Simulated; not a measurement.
# Calculated records

```json
{"subject": "Hf2CS2 MXene monolayer in a perpendicular field", "lattice_ang": [[3.4098, 0.0, 0.0], [-1.7049, 2.9529, -0.0], [0.0, 0.0, 23.7552]], "atoms": [["S", 0.3333, 0.6667, 0.3789], ["Hf", 0.6667, 0.3333, 0.4445], ["C", 0.0, 0.0, 0.5], ["Hf", 0.3333, 0.6667, 0.5555], ["S", 0.6667, 0.3333, 0.6211]], "method": "plane-wave DFT, PBE-D3(BJ), built-in PAW (and 4 further levels or steps)", "program": "unnamed code", "settings_of_one_run": "cutoff 420 eV, 18×18×1 k-mesh, smearing width 0.05 eV, 1 layers, stack Hf2CS2 MXene monolayer", "cost": "12 runs, 4.5 min in all on 4 threads of Intel Xeon Platinum 8488C (Sapphire Rapids), shared host (the runs of this entry)", "notes": "The program’s warnings: xc potential rough in thin density. There is no gap over 0.03 eV, with or without the field. The main runs have no spin polarisation; a magnetic state could lie lower and would change these results. The field series itself is without spin-orbit coupling. The MXene’s terminations sit over the metal atoms of its far layer; the site over carbon or nitrogen, which some compounds prefer, was not run.", "results": {"gap_without_field": "none", "work_function_upper_face": "6.14 eV", "equivalent_conductor_thickness_atoms_held": "7.57 Å", "equivalent_conductor_thickness_atoms_relaxed": "7.70 Å"}}
```

[Logs are printed without paths, hosts, clocks, repeated set-up lines and the standing remarks that a program may print on its own settings, such as how far it seeks lower states.]

[Hosts, paths, dates, database ids (printed as entryN), source tags and the programs' standing remarks are cut or masked in the printed files.]

[Maps of the electrostatic potential energy from the program leave out the sawtooth potential of an applied field or a dipole correction, so their vacuum need not be flat; planar profiles and work functions include it.]
